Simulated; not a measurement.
# I(V) of V(100) / 5.0 Å / 2 layers Mo(100) / 4.5 Å / V(100), part 2 of 2

Does scattering inside the middle film matter for V(100) / 5.0 Å / 2 layers Mo(100) / 4.5 Å / V(100)?

unnamed code; plane-wave DFT, PBE, PAW files; density and current solved under bias between two reservoirs (Landauer), atoms on ideal sites; PAW set soft_1.

So far. Step 2 (With a voltage probe of 25 meV): The biased cycles converged, and the potential of a lead differs from one period to the next by at most 38 meV, within some hundredths of an eV as wanted.

## Step 3: Coherent transport alone

The probe is taken away, which leaves coherent transport: elastic scattering and the film's resonances stay, the loss of phase and energy in the film goes, and states bound in the film are filled by rule, by the side they lie on.

Input file input.yaml:

```yaml
crystal:
  lattice:
    - [3.026, 0.0, 0.0]
    - [0.0, 3.026, 0.0]
    - [0.0, 0.0, 70.5918543368]
  atoms:
    - { symbol: V, position: [0.0, 0.0, 0.0991615827] }
    - { symbol: V, position: [0.5, 0.5, 0.1205946505] }
    - { symbol: V, position: [0.0, 0.0, 0.1420277183] }
    - { symbol: V, position: [0.5, 0.5, 0.1634607861] }
    - { symbol: V, position: [0.0, 0.0, 0.1848938539] }
    - { symbol: V, position: [0.5, 0.5, 0.2063269217] }
    - { symbol: V, position: [0.0, 0.0, 0.2277599895] }
    - { symbol: V, position: [0.5, 0.5, 0.2491930573] }
    - { symbol: V, position: [0.0, 0.0, 0.2706261251] }
    - { symbol: V, position: [0.5, 0.5, 0.2920591929] }
    - { symbol: V, position: [0.0, 0.0, 0.3134922607] }
    - { symbol: V, position: [0.5, 0.5, 0.3349253285] }
    - { symbol: V, position: [0.0, 0.0, 0.3563583963] }
    - { symbol: V, position: [0.5, 0.5, 0.3777914641] }
    - { symbol: V, position: [0.0, 0.0, 0.3992245318] }
    - { symbol: V, position: [0.5, 0.5, 0.4206575996] }
    - { symbol: Mo, position: [0.0, 0.0, 0.4914873016] }
    - { symbol: Mo, position: [0.5, 0.5, 0.5155956686] }
    - { symbol: V, position: [0.5, 0.5, 0.5793424004] }
    - { symbol: V, position: [0.0, 0.0, 0.6007754682] }
    - { symbol: V, position: [0.5, 0.5, 0.6222085359] }
    - { symbol: V, position: [0.0, 0.0, 0.6436416037] }
    - { symbol: V, position: [0.5, 0.5, 0.6650746715] }
    - { symbol: V, position: [0.0, 0.0, 0.6865077393] }
    - { symbol: V, position: [0.5, 0.5, 0.7079408071] }
    - { symbol: V, position: [0.0, 0.0, 0.7293738749] }
    - { symbol: V, position: [0.5, 0.5, 0.7508069427] }
    - { symbol: V, position: [0.0, 0.0, 0.7722400105] }
    - { symbol: V, position: [0.5, 0.5, 0.7936730783] }
    - { symbol: V, position: [0.0, 0.0, 0.8151061461] }
    - { symbol: V, position: [0.5, 0.5, 0.8365392139] }
    - { symbol: V, position: [0.0, 0.0, 0.8579722817] }
    - { symbol: V, position: [0.5, 0.5, 0.8794053495] }
    - { symbol: V, position: [0.0, 0.0, 0.9008384173] }
kpoints:
  mp_grid: { grid: [6, 6, 1] }
hamiltonian:
  xc: pbe
  pseudopotentials: { kind: paw, paw: { folder: soft_1 } }
scf:
  occupations: { method: fermi_dirac, width: 0.1 }
  max_iter: 80
output:
  current_voltage:
    leads: [[7, 9], [25, 27]]
    bias: [0.5]
    kmesh: [12, 12]
    de: 0.036
    electrode_ends: [15, 18]
  write_potential: true
  write_density: true
  volumetric_format: npy
```

Command:

```
dft run input.yaml --threads 4 --pin off --max-ram 15360MiB --backend cpu --events-out ev --progress --plain --runs-dir out
```

Numbers of over 12 decimals in the logs are rounded to 6 here.

What it wrote:

```text
[...]
Crystal: 34 atoms, lattice volume = 646.387 Å³
Basis set: ecut = 420 eV, 12459 PW (Γ)
Bands: 267, of which v1, the nominal top of the filled ones, is band 222 counted from 1 (221 counted from 0)
Symmetry: 8 space group operations
[...]
k-points: 10 of 36
[...]
SCF iter   1: F=—  HF=-103148.879840 eV  |F-HF|=—  |Δ(HF+E_count)|=         —  Δρ=1.28e-1  dr2=8.90e3  ethr=3.10e-3  ⟨swp⟩=8.7  Hψ=10983  notcnv=0
[...]
SCF iter  18: F=-103100.309205 eV  HF=-103100.309205 eV  |F-HF|=8.22e-9  |Δ(HF+E_count)|=   5.98e-8  Δρ=1.47e-6  dr2=6.28e-8  ethr=2.25e-11  ⟨swp⟩=25.7  Hψ=14579  notcnv=0
SCF 1 converged in 18 iterations: F = -103100.309205 eV  dr2 = 6.28e-8
[...]
bias +0 V, iteration  1: dr2 2.52e-1 eV, mean Fermi level 11.1375 eV
bias +0 V, iteration  2: dr2 2.98e-3 eV, mean Fermi level 11.1384 eV
bias +0 V, iteration  3: dr2 1.02e-3 eV, mean Fermi level 11.1370 eV
bias +0 V, iteration  4: dr2 1.48e-4 eV, mean Fermi level 11.1379 eV
bias +0 V, iteration  5: dr2 2.93e-5 eV, mean Fermi level 11.1379 eV
bias +0 V, iteration  6: dr2 4.19e-6 eV, mean Fermi level 11.1380 eV
bias +0 V, iteration  7: dr2 5.45e-8 eV, mean Fermi level 11.1380 eV
bias +0.5 V, iteration  1: dr2 4.15e3 eV, mean Fermi level 11.1702 eV
bias +0.5 V, iteration  2: dr2 6.57e2 eV, mean Fermi level 11.1546 eV
bias +0.5 V, iteration  3: dr2 1.38e2 eV, mean Fermi level 11.1402 eV
bias +0.5 V, iteration  4: dr2 4.39e-1 eV, mean Fermi level 11.1446 eV
bias +0.5 V, iteration  5: dr2 3.17e-2 eV, mean Fermi level 11.1458 eV
bias +0.5 V, iteration  6: dr2 2.57e-3 eV, mean Fermi level 11.1458 eV
bias +0.5 V, iteration  7: dr2 8.18e-5 eV, mean Fermi level 11.1458 eV
bias +0.5 V, iteration  8: dr2 2.75e-6 eV, mean Fermi level 11.1456 eV
bias +0.5 V, iteration  9: dr2 1.73e-6 eV, mean Fermi level 11.1456 eV
bias +0.5 V, iteration 10: dr2 1.08e-6 eV, mean Fermi level 11.1455 eV
bias +0.5 V, iteration 11: dr2 9.84e-8 eV, mean Fermi level 11.1455 eV
transmission: 110 of 1092 steps passed
transmission: 219 of 1092 steps passed
[...]
transmission: 1092 of 1092 steps passed
[...]
SCF converged after 18 iterations
Free energy (F): -103100.309205 eV
[...]
Internal energy: -103098.396652 eV  (E = F + TS)
E sigma→0 (E₀):  -103099.352928 eV
Entropy (-TS):   -1.912554 eV (-56.252 meV/atom)
Fermi energy:    11.134385 eV
[...]
--- Band table (eV; the first three rows and the last of 10) ---
  k-point 0: bands = [... 218 lower, 11.5367, 11.5369, 11.5504, 11.5504, 11.5504, 11.5504, 11.5757, 11.5758, ... 41 higher]
  k-point 1: bands = [... 218 lower, 11.3085, 11.3103, 11.4029, 11.4045, 11.4489, 11.4492, 11.4754, 11.4769, ... 41 higher]
  k-point 2: bands = [... 218 lower, 11.2160, 11.2185, 11.2190, 11.3315, 11.3330, 11.3557, 11.3563, 11.3579, ... 41 higher]
  k-point 9: bands = [... 218 lower, 11.0289, 11.0289, 11.4554, 11.4554, 11.4560, 11.4560, 11.9149, 11.9149, ... 41 higher]
--- Current–voltage curve ---
[...]
electrodes : end at 29.69 and 40.90 Å
  density    : 538 bands, filled at a thermal energy of 1.000e-1 eV; current at 300 K
[...]
At 0 V the conductance is 5.4282e-6 S, 5.9282e13 S/m².
  At 0.5 V, more electrons lie in bound states, which couple to no lead and are filled by their side, than have moved since 0 V: before a thin film that holds them the field can be low. See output.current_voltage.electrode_ends.
```

It took 21 min on 4 threads of Arm Neoverse V1, shared host; peak memory 7.4 GiB; 78 min of CPU time.

Numbers from this step:

- conductance at 0 V: 5.93e13 S/m²
- conductance at 0 V per cell: 0.07006 G₀
- current at 0.5 V: 1.44e-6 A
- voltage drop at 0.5 V: 0.4949 V
- I/V at the lowest positive bias, per cell: 0.03712 G₀

Cell area 9.157 Å². The current through one cell, I by bias:

| bias (V) | current through one cell, I (μA) |
| --- | --- |
| 0.000 | 0 |
| 0.500 | 1.44 |

Curves for up to five of the biases; the window between the two Fermi levels is ±V/2. Transmission per spin, zone mean against energy, zero at the mean Fermi level; read off at these points:

| energy (eV) | 0 V | 0.5 V |
| --- | --- | --- |
| -0.540 | - | 0.0343 |
| -0.504 | - | 0.00959 |
| -0.468 | - | 0.00974 |
| -0.432 | - | 0.0121 |
| -0.396 | - | 0.0232 |
| -0.360 | - | 0.0182 |
| -0.324 | - | 0.0319 |
| -0.288 | 0.0555 | 0.0653 |
| -0.252 | 0.0586 | 0.125 |
| -0.216 | 0.0572 | 0.0730 |
| -0.180 | 0.0577 | 0.0736 |
| -0.144 | 0.105 | 0.0437 |
| -0.108 | 0.171 | 0.0303 |
| -0.072 | 0.111 | 0.0220 |
| -0.036 | 0.0741 | 0.0428 |
| 0.000 | 0.0919 | 0.0307 |
| 0.036 | 0.0503 | 0.0137 |
| 0.072 | 0.0589 | 0.0141 |
| 0.108 | 0.0472 | 0.0264 |
| 0.144 | 0.0351 | 0.0257 |
| 0.180 | 0.0227 | 0.0195 |
| 0.216 | 0.0717 | 0.0163 |
| 0.252 | 0.0203 | 0.0116 |
| 0.288 | 0.0281 | 0.00867 |
| 0.324 | - | 0.0117 |
| 0.360 | - | 0.00974 |
| 0.396 | - | 0.0126 |
| 0.432 | - | 0.0225 |
| 0.468 | - | 0.0276 |
| 0.504 | - | 0.0162 |
| 0.540 | - | 0.0604 |

The open channels of the leads at 0 V, zone mean by energy, zero at the Fermi level:

| energy (eV) | channels left | channels right |
| --- | --- | --- |
| -0.288 | 2.66 | 2.66 |
| -0.252 | 2.88 | 2.88 |
| -0.216 | 3.02 | 2.97 |
| -0.180 | 2.97 | 2.97 |
| -0.144 | 2.97 | 2.97 |
| -0.108 | 2.69 | 2.69 |
| -0.072 | 2.52 | 2.52 |
| -0.036 | 2.47 | 2.47 |
| 0.000 | 2.41 | 2.41 |
| 0.036 | 2.35 | 2.35 |
| 0.072 | 2.35 | 2.35 |
| 0.108 | 2.27 | 2.27 |
| 0.144 | 2.27 | 2.27 |
| 0.180 | 2.19 | 2.19 |
| 0.216 | 1.94 | 1.94 |
| 0.252 | 1.88 | 1.88 |
| 0.288 | 1.69 | 1.69 |

Hartree potential energy less that at 0 V, planar mean, 0.5 V against z:

| z (Å) | Hartree potential energy less that at 0 V, planar mean, 0.5 V (eV) |
| --- | --- |
| 0.0 | 0.0068 |
| 2.5 | 0.138 |
| 5.0 | 0.253 |
| 7.5 | 0.257 |
| 10.0 | 0.257 |
| 12.5 | 0.257 |
| 15.0 | 0.257 |
| 17.5 | 0.255 |
| 20.0 | 0.254 |
| 22.5 | 0.255 |
| 25.0 | 0.257 |
| 27.5 | 0.250 |
| 30.0 | 0.246 |
| 32.5 | 0.167 |
| 35.0 | -0.158 |
| 37.5 | -0.132 |
| 40.0 | -0.230 |
| 42.5 | -0.234 |
| 45.0 | -0.241 |
| 47.5 | -0.241 |
| 50.0 | -0.242 |
| 52.5 | -0.242 |
| 55.0 | -0.242 |
| 57.5 | -0.242 |
| 60.0 | -0.243 |
| 62.5 | -0.242 |
| 65.0 | -0.249 |
| 67.5 | -0.155 |
| 70.0 | -0.0244 |

The conductance at 0 V is 5.9e13 S/m², 6.4 % under the 6.3e13 S/m² of the last finished run.

## Step 4: What came out

```yaml
conductance_at_0_v_with_the_probe: 6.3e13 S/m²
current_density_at_0p5_v_with_the_probe: 1.97e13 A/m²
voltage_drop_at_0p5_v_with_the_probe: 0.492 V
```

In words: With the voltage probe the junction passes 2.0e13 A/m² at 0.5 V and has a conductance of 6.3e13 S/m² at 0 V. With 0.075 G0 per surface cell the junction lies between tunnelling and contact. 98.4 % of the bias falls between the cuts in the two leads at 0.5 V, the rest at the reservoirs. The conductance at 0 V is 1.6 times I/V at 0.5 V: with the probe the transmission lists the coherent part alone, so this isn't traced here. On every other k-point the current with the probe differs by up to 44 % (at 0.5 V), so the mesh isn't converged. On every other k-point the current without the probe differs by up to 56 % (at 0.5 V), so these currents give the order of magnitude alone. With the voltage probe the current at 0.5 V is 1.25 times that of coherent transport alone, a difference no larger than the currents' own change on the half mesh. Mo(100) is compressed by 3.8 % in plane to fit V(100), at its own atomic volume.

[Logs are printed without paths, hosts, clocks, repeated set-up lines and the standing remarks that a program may print on its own settings, such as how far it seeks lower states.]

[Hosts, paths, dates, database ids (printed as entryN), source tags and the programs' standing remarks are cut or masked in the printed files.]
